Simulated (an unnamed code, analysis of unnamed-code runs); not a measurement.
**VO2F (Cc), nudged elastic band: H transfer from O to F (q = +1)**

Wanted: path and barrier of a jump of H in VO2F (Cc) at charge +1. The case: H transfer from O to F, in a cell of 64 host atoms with 1 H put in.

Method: plane-wave PAW DFT, PBEsol; relaxation of all atoms of a defect supercell at fixed charge in a uniform background, in the unnamed code.

### Step 1. The structure

The cell holds 65 atoms: 16 V, 32 O, 16 F and 1 H. Its edges and angles: a = 10.495 Å, b = 10.495 Å, c = 10.355 Å, α = 119.4°, β = 119.4°, γ = 58.5°. It derives from VO2F (space group Cc). Nearest the centre at fractional (0.375, 0.668, 0.554): H65 at 0.32 Å, F32 at 0.95 Å, V17 at 1.47 Å, O30 at 1.63 Å, O19 at 2.29 Å, O61 at 2.36 Å, F23 at 2.71 Å, V26 at 2.71 Å. The cell carries charge +1.

The cell's shortest repeat is 10.3 Å.

### Step 2. Relaxation of the start point, charge +1

The ends come first: from an unrelaxed start the top is counted from too high an energy, and the barrier comes out too low. Small random displacements break the symmetry of the ideal sites, so that the defect can distort if it gains by it. The charge of +1 is set by the electron count, and a uniform background keeps the cell neutral.

Contents of qp1.start/input.yaml:

```yaml
crystal:
  lattice:
    - [9.15811721, -5.12579026, -0.00148872]
    - [9.15811721, 5.12579026, -0.00148872]
    - [-5.81980388, 0.0, 8.56431615]
  atoms:
    - { symbol: V, position: [0.3832667, 0.11781643, 0.39800985] }
    - { symbol: V, position: [0.11781643, 0.3832667, 0.14800985] }
    - { symbol: O, position: [0.24531322, 0.04912052, 0.30480815] }
    - { symbol: O, position: [-0.0050423, 0.51633816, 0.27920869] }
    - { symbol: O, position: [0.04912052, 0.24531322, 0.05480815] }
    - { symbol: O, position: [0.51633816, -0.0050423, 0.02920869] }
    - { symbol: F, position: [0.27095315, 0.30101862, 0.33614931] }
    - { symbol: F, position: [0.30101862, 0.27095315, 0.08614931] }
    - { symbol: V, position: [0.3832667, 0.11781643, 0.89800985] }
    - { symbol: V, position: [0.11781643, 0.3832667, 0.64800985] }
    - { symbol: O, position: [0.24531322, 0.04912052, 0.80480815] }
    - { symbol: O, position: [-0.0050423, 0.51633816, 0.77920869] }
    - { symbol: O, position: [0.04912052, 0.24531322, 0.55480815] }
    - { symbol: O, position: [0.51633816, -0.0050423, 0.52920869] }
    - { symbol: F, position: [0.27095315, 0.30101862, 0.83614931] }
    - { symbol: F, position: [0.30101862, 0.27095315, 0.58614931] }
    - { symbol: V, position: [0.3832667, 0.61781643, 0.39800985] }
    - { symbol: V, position: [0.11781643, 0.8832667, 0.14800985] }
    - { symbol: O, position: [0.24531322, 0.54912052, 0.30480815] }
    - { symbol: O, position: [-0.0050423, 1.01633816, 0.27920869] }
    - { symbol: O, position: [0.04912052, 0.74531322, 0.05480815] }
    - { symbol: O, position: [0.51633816, 0.4949577, 0.02920869] }
    - { symbol: F, position: [0.27095315, 0.80101862, 0.33614931] }
    - { symbol: F, position: [0.30101862, 0.77095315, 0.08614931] }
    - { symbol: V, position: [0.3832667, 0.61781643, 0.89800985] }
    - { symbol: V, position: [0.11781643, 0.8832667, 0.64800985] }
    - { symbol: O, position: [0.24531322, 0.54912052, 0.80480815] }
    - { symbol: O, position: [-0.0050423, 1.01633816, 0.77920869] }
    - { symbol: O, position: [0.04912052, 0.74531322, 0.55480815] }
    - { symbol: O, position: [0.51633816, 0.4949577, 0.52920869] }
    - { symbol: F, position: [0.27095315, 0.80101862, 0.83614931] }
    - { symbol: F, position: [0.30101862, 0.77095315, 0.58614931] }
    - { symbol: V, position: [0.8832667, 0.11781643, 0.39800985] }
    - { symbol: V, position: [0.61781643, 0.3832667, 0.14800985] }
    - { symbol: O, position: [0.74531322, 0.04912052, 0.30480815] }
    - { symbol: O, position: [0.4949577, 0.51633816, 0.27920869] }
    - { symbol: O, position: [0.54912052, 0.24531322, 0.05480815] }
    - { symbol: O, position: [1.01633816, -0.0050423, 0.02920869] }
    - { symbol: F, position: [0.77095315, 0.30101862, 0.33614931] }
    - { symbol: F, position: [0.80101862, 0.27095315, 0.08614931] }
    - { symbol: V, position: [0.8832667, 0.11781643, 0.89800985] }
    - { symbol: V, position: [0.61781643, 0.3832667, 0.64800985] }
    - { symbol: O, position: [0.74531322, 0.04912052, 0.80480815] }
    - { symbol: O, position: [0.4949577, 0.51633816, 0.77920869] }
    - { symbol: O, position: [0.54912052, 0.24531322, 0.55480815] }
    - { symbol: O, position: [1.01633816, -0.0050423, 0.52920869] }
    - { symbol: F, position: [0.77095315, 0.30101862, 0.83614931] }
    - { symbol: F, position: [0.80101862, 0.27095315, 0.58614931] }
    - { symbol: V, position: [0.8832667, 0.61781643, 0.39800985] }
    - { symbol: V, position: [0.61781643, 0.8832667, 0.14800985] }
    - { symbol: O, position: [0.74531322, 0.54912052, 0.30480815] }
    - { symbol: O, position: [0.4949577, 1.01633816, 0.27920869] }
    - { symbol: O, position: [0.54912052, 0.74531322, 0.05480815] }
    - { symbol: O, position: [1.01633816, 0.4949577, 0.02920869] }
    - { symbol: F, position: [0.77095315, 0.80101862, 0.33614931] }
    - { symbol: F, position: [0.80101862, 0.77095315, 0.08614931] }
    - { symbol: V, position: [0.8832667, 0.61781643, 0.89800985] }
    - { symbol: V, position: [0.61781643, 0.8832667, 0.64800985] }
    - { symbol: O, position: [0.74531322, 0.54912052, 0.80480815] }
    - { symbol: O, position: [0.4949577, 1.01633816, 0.77920869] }
    - { symbol: O, position: [0.54912052, 0.74531322, 0.55480815] }
    - { symbol: O, position: [1.01633816, 0.4949577, 0.52920869] }
    - { symbol: F, position: [0.77095315, 0.80101862, 0.83614931] }
    - { symbol: F, position: [0.80101862, 0.77095315, 0.58614931] }
    - { symbol: H, position: [0.398915, 0.631716, 0.553669] }
total_charge: 1
basis:
  ecutwfc: 420
  xc_grid: 2
hamiltonian:
  xc: pbesol
kpoints:
  mp_grid: { grid: [1, 1, 1], shift: [0.25, 0.25, 0.25] }
scf:
  occupations: { method: fixed }
  max_iter: 120
output:
  forces: true
relax:
  f_tol: 0.02
  max_steps: 70
  random_displacement: { amplitude: 0.03, seed: 1621 }
```

Run with:

```sh
$ dft run input.yaml --threads 32 --pin off --max-ram 84787MiB --backend cuda --events-out ev --progress --plain --runs-dir out --max-vram 78GiB
```

Numbers of over 12 decimals in the logs are rounded to 6 here.

The program printed:

```text
[... repeated set-up lines and file paths are left out, and long positions are rounded to six places ...]
The last accepted step is kept in <dir> (removed where the run ends without a failure and the disk answers)
Engine: dft, aarch64-unknown-linux-gnu
Pseudopotentials: kind: paw
Pseudopotential: V, paw, valence charge 13, recommended cutoff 420 eV (normal), V.paw
Pseudopotential: O, paw, valence charge 6, recommended cutoff 420 eV (normal), O.paw
Pseudopotential: F, paw, valence charge 7, recommended cutoff 420 eV (normal), F.paw
Pseudopotential: H, paw, valence charge 1, recommended cutoff 420 eV (normal), H.paw
Functional definition: PBEsol
  exchange = pbesol_x
  correlation = pbesol_c
[...]
Crystal: 65 atoms, lattice volume = 803.974 Å³
Basis set: ecut = 420 eV, 15717 PW (Γ), exchange–correlation on 144×144×144 points (8 copies of the dense FFT grid, shifted against one another)
Bands: 321, of which v1, the nominal top of the filled ones, is band 256 counted from 1 (255 counted from 0)
Symmetry: 1 space group operations
k-points: 1
Non-local potential: V, projectors of the file, l = 0: 3, l = 1: 2, l = 2: 3, l = 3: 1
Non-local potential: O, projectors of the file, l = 0: 2, l = 1: 2, l = 2: 1
Non-local potential: F, projectors of the file, l = 0: 2, l = 1: 2, l = 2: 1
Non-local potential: H, projectors of the file, l = 0: 2, l = 1: 1
PAW form: soft (Blöchl's): semilocal exchange-correlation on the pseudo side does not see the compensation charge
PAW frozen core: V, regenerated for the run's functional, and the local potential with it (the file was generated under x = pbe(κ = 0.804, μ = 0.219515), c = pbe(β = 0.066725))
PAW frozen core: O, regenerated for the run's functional, and the local potential with it (the file was generated under x = pbe(κ = 0.804, μ = 0.219515), c = pbe(β = 0.066725))
PAW frozen core: F, regenerated for the run's functional, and the local potential with it (the file was generated under x = pbe(κ = 0.804, μ = 0.219515), c = pbe(β = 0.066725))
PAW one-centre angular grid: V, 590 points (default); XC on 64 Gauss nodes
PAW one-centre angular grid: O, 110 points (default); XC on 64 Gauss nodes
PAW one-centre angular grid: F, 110 points (default); XC on 64 Gauss nodes
PAW one-centre angular grid: H, 110 points (default); XC on 64 Gauss nodes
Initial density: superposition of atomic densities (neutral atoms scaled as one to the charged cell's electrons: chi_scale 0, normalization atom), corrected by the library's trained network
Initial wavefunctions: pseudopotential atomic-orbital guess
[...]
Functional: x = pbesol(κ = 0.804, μ = 0.123457), c = pbesol(β = 0.046)
SCF iter   1: F=—  HF=-76968.656628 eV  |F-HF|=—  |Δ(HF+E_count)|=         —  Δρ=2.54e-2  dr2=5.55e0  ethr=1.77e-3  ⟨swp⟩=4.0  Hψ=917  notcnv=0  defer=61
preconditioner: auto → Resta (q_TF=auto, 2.531 Å⁻¹)  ε∞=7.4  [insulator: Δε(μ)=1.192 eV  Ē_g=10.167 eV  n_scr=210 (ndim 8)  ℏωp=25.7 eV  f_vac=0.193  ε∞_Penn≈7.4]
SCF iter   2: F=—  HF=-76968.972409 eV  |F-HF|=—  |Δ(HF+E_count)|=   3.16e-1  Δρ=3.17e-2  dr2=8.11e0  ethr=1.08e-3  ⟨swp⟩=3.0  Hψ=520  notcnv=0  defer=61
[...]
SCF iter  12: F=-76967.964814 eV  HF=-76967.964811 eV  |F-HF|=3.31e-6  |Δ(HF+E_count)|=   3.90e-6  Δρ=2.52e-5  dr2=5.91e-6  ethr=1.95e-9  ⟨swp⟩=3.0  Hψ=821  notcnv=0
SCF 1 converged in 12 iterations: F = -76967.964814 eV  dr2 = 5.91e-6
  greatest PAW one-centre occupation: 1.000 electrons in one spin orbital (limit 2), on the V atom at site 56 (counted from 0), in its partial waves of l = 0
relax step   1: F+E_penalty+E_count = -76967.96481387 eV  Δ(F+E_penalty+E_count) = +0.000e0 eV  max|allowed force component| = 9.349e0 eV/Å  Δτ_max = 0.0000 Å  (12 SCF iters, dr2 threshold 1.00e-5 eV, accepted)
[...]
SCF 2 converged in 8 iterations: F = -76970.103237 eV  dr2 = 6.35e-5
relax step   2: F+E_penalty+E_count = -76970.10323672 eV  Δ(F+E_penalty+E_count) = -2.138e0 eV  max|allowed force component| = 4.740e0 eV/Å  Δτ_max = 0.1458 Å  (8 SCF iters, dr2 threshold 1.00e-4 eV, accepted)
[...]
SCF 3 converged in 8 iterations: F = -76971.216619 eV  dr2 = 8.53e-5
[...]
SCF 5 converged in 8 iterations: F = -76971.499112 eV  dr2 = 1.57e-5
[...]
SCF 7 converged in 8 iterations: F = -76971.668117 eV  dr2 = 2.20e-5
[...]
SCF 9 converged in 8 iterations: F = -76971.731683 eV  dr2 = 1.06e-5
[...]
SCF 11 converged in 8 iterations: F = -76971.862487 eV  dr2 = 3.15e-5
[...]
SCF 13 converged in 11 iterations: F = -76971.936987 eV  dr2 = 8.23e-7
[...]
SCF 15 converged in 8 iterations: F = -76971.963116 eV  dr2 = 3.56e-5
[...]
SCF 17 converged in 11 iterations: F = -76971.973006 eV  dr2 = 3.38e-8
[...]
SCF 19 converged in 8 iterations: F = -76971.975685 eV  dr2 = 9.16e-7
[...]
SCF 21 converged in 11 iterations: F = -76971.976656 eV  dr2 = 1.39e-8
[...]
SCF 23 converged in 10 iterations: F = -76971.977042 eV  dr2 = 7.17e-8
[...]
SCF 25 converged in 3 iterations: F = -76971.977124 eV  dr2 = 3.68e-8
[...]
- { symbol: F, position: [0.295815, 0.262596, 0.085828] }
    - { symbol: V, position: [0.379963, 0.117905, 0.895777] }
    - { symbol: V, position: [0.113955, 0.382934, 0.644190] }
    - { symbol: O, position: [0.247476, 0.041584, 0.801831] }
    - { symbol: O, position: [-0.008104, 0.521069, 0.778247] }
    - { symbol: O, position: [0.036992, 0.251064, 0.551259] }
    - { symbol: O, position: [0.519926, 0.001422, 0.531598] }
    - { symbol: F, position: [0.260550, 0.301204, 0.835767] }
    - { symbol: F, position: [0.297515, 0.265164, 0.585601] }
    - { symbol: V, position: [0.378333, 0.622209, 0.392595] }
    - { symbol: V, position: [0.112848, 0.885802, 0.147255] }
    - { symbol: O, position: [0.259540, 0.533430, 0.313496] }
    - { symbol: O, position: [-0.015000, 1.022600, 0.272962] }
    - { symbol: O, position: [0.040024, 0.750503, 0.052043] }
    - { symbol: O, position: [0.519297, 0.494297, 0.024697] }
    - { symbol: F, position: [0.252946, 0.802817, 0.336696] }
    - { symbol: F, position: [0.299480, 0.762586, 0.087459] }
    - { symbol: V, position: [0.378433, 0.620503, 0.899265] }
    - { symbol: V, position: [0.116332, 0.884189, 0.643717] }
    - { symbol: O, position: [0.246255, 0.545202, 0.805320] }
    - { symbol: O, position: [-0.009294, 1.020812, 0.775601] }
    - { symbol: O, position: [0.043103, 0.749738, 0.552927] }
    - { symbol: O, position: [0.542282, 0.508573, 0.541127] }
    - { symbol: F, position: [0.262776, 0.801247, 0.837989] }
    - { symbol: F, position: [0.301454, 0.764738, 0.587093] }
    - { symbol: V, position: [0.877951, 0.120869, 0.396177] }
    - { symbol: V, position: [0.615474, 0.384399, 0.145554] }
    - { symbol: O, position: [0.742503, 0.049394, 0.307272] }
    - { symbol: O, position: [0.486304, 0.528133, 0.272881] }
    - { symbol: O, position: [0.538994, 0.252940, 0.054796] }
    - { symbol: O, position: [1.021316, -0.006369, 0.026667] }
    - { symbol: F, position: [0.757246, 0.306379, 0.338460] }
    - { symbol: F, position: [0.798677, 0.264838, 0.087668] }
    - { symbol: V, position: [0.885957, 0.113846, 0.897682] }
    - { symbol: V, position: [0.620498, 0.381742, 0.661014] }
    - { symbol: O, position: [0.748653, 0.043043, 0.806207] }
    - { symbol: O, position: [0.490183, 0.521136, 0.774921] }
    - { symbol: O, position: [0.532204, 0.262421, 0.544959] }
    - { symbol: O, position: [1.017872, -0.005407, 0.525141] }
    - { symbol: F, position: [0.754571, 0.302626, 0.832968] }
    - { symbol: F, position: [0.799710, 0.264879, 0.592847] }
    - { symbol: V, position: [0.880248, 0.620122, 0.396529] }
    - { symbol: V, position: [0.615631, 0.883839, 0.145750] }
    - { symbol: O, position: [0.746677, 0.545560, 0.304671] }
    - { symbol: O, position: [0.487208, 1.020012, 0.275746] }
    - { symbol: O, position: [0.542181, 0.749442, 0.052531] }
    - { symbol: O, position: [1.022024, 0.499415, 0.032918] }
    - { symbol: F, position: [0.761362, 0.803870, 0.337467] }
    - { symbol: F, position: [0.800260, 0.769559, 0.090762] }
    - { symbol: V, position: [0.884847, 0.620646, 0.899419] }
    - { symbol: V, position: [0.617125, 0.890453, 0.649075] }
    - { symbol: O, position: [0.748434, 0.547970, 0.809291] }
    - { symbol: O, position: [0.492662, 1.022609, 0.779139] }
    - { symbol: O, position: [0.544007, 0.753387, 0.554228] }
    - { symbol: O, position: [1.017495, 0.496071, 0.528700] }
    - { symbol: F, position: [0.764186, 0.802607, 0.837990] }
    - { symbol: F, position: [0.800389, 0.768944, 0.588283] }
    - { symbol: H, position: [0.607083, 0.575424, 0.602257] }
```

The job ended after 14 s (1 × NVIDIA GB200 with 32 threads of Arm Neoverse V2, shared host; peak memory 1.3 GiB).

The steps of the relaxation (22 of 25):

| step | energy less that of the first step (eV) | largest force component (eV/Å) |
| --- | --- | --- |
| 1 | 0.0000 | 9.3488 |
| 2 | -2.1384 | 4.7395 |
| 3 | -3.2518 | 1.0528 |
| 4 | -3.4251 | 0.9601 |
| 6 | -3.6333 | 0.7556 |
| 7 | -3.7033 | 0.1653 |
| 8 | -3.7359 | 0.8625 |
| 9 | -3.7669 | 0.8517 |
| 10 | -3.8145 | 0.8685 |
| 11 | -3.8977 | 0.2904 |
| 12 | -3.9468 | 0.2225 |
| 14 | -3.9858 | 0.4558 |
| 15 | -3.9983 | 0.1998 |
| 16 | -4.0063 | 0.0610 |
| 17 | -4.0082 | 0.0507 |
| 18 | -4.0098 | 0.0410 |
| 19 | -4.0109 | 0.0207 |
| 20 | -4.0115 | 0.0345 |
| 22 | -4.0120 | 0.0240 |
| 23 | -4.0122 | 0.0231 |
| 24 | -4.0123 | 0.0055 |
| 25 | -4.0123 | 0.0055 |

The atoms that moved most (Å, from the sites as typed, ahead of the random displacement, the mean shift of all atoms taken out):

| atom | dx | dy | dz | length |
| --- | --- | --- | --- | --- |
| H65 | 1.109 | -1.357 | 0.414 | 1.801 |
| O30 | 0.294 | -0.065 | 0.101 | 0.317 |
| O45 | 0.060 | 0.173 | -0.086 | 0.202 |
| F7 | -0.174 | 0.068 | -0.037 | 0.190 |
| O19 | -0.063 | -0.155 | 0.073 | 0.182 |
| F23 | -0.151 | 0.100 | 0.003 | 0.181 |
| O5 | -0.035 | 0.138 | -0.073 | 0.160 |
| F47 | -0.116 | 0.091 | -0.029 | 0.150 |

Neighbours of H65 at the end:

| atom | distance (Å) |
| --- | --- |
| O30 | 0.998 |
| O61 | 1.863 |
| O59 | 1.979 |
| V42 | 2.313 |
| V17 | 2.327 |
| F32 | 2.722 |
| F48 | 2.777 |
| O36 | 2.871 |

Among the atoms that came to bonding distance: H65–O30 1.00 Å (from 1.32).

Read from the output:

```
free energy                                                                                       : -76971.9771 eV
r.m.s. move of the farther half of the atoms                                                      : 0.07139 Å
largest move from the ideal geometry of this structure, a common shift of the far atoms taken out : 1.829 Å
```

The relaxation gained 4.012 eV and ended with a largest force component of 0.0055 eV/Å.

(Continued in part 2 of 2.)

[Logs are printed without paths, hosts, clocks, repeated set-up lines and the standing remarks that a program may print on its own settings, such as how far it seeks lower states.]

[Hosts, paths, dates, database ids (printed as entryN), source tags and the programs' standing remarks are cut or masked in the printed files.]
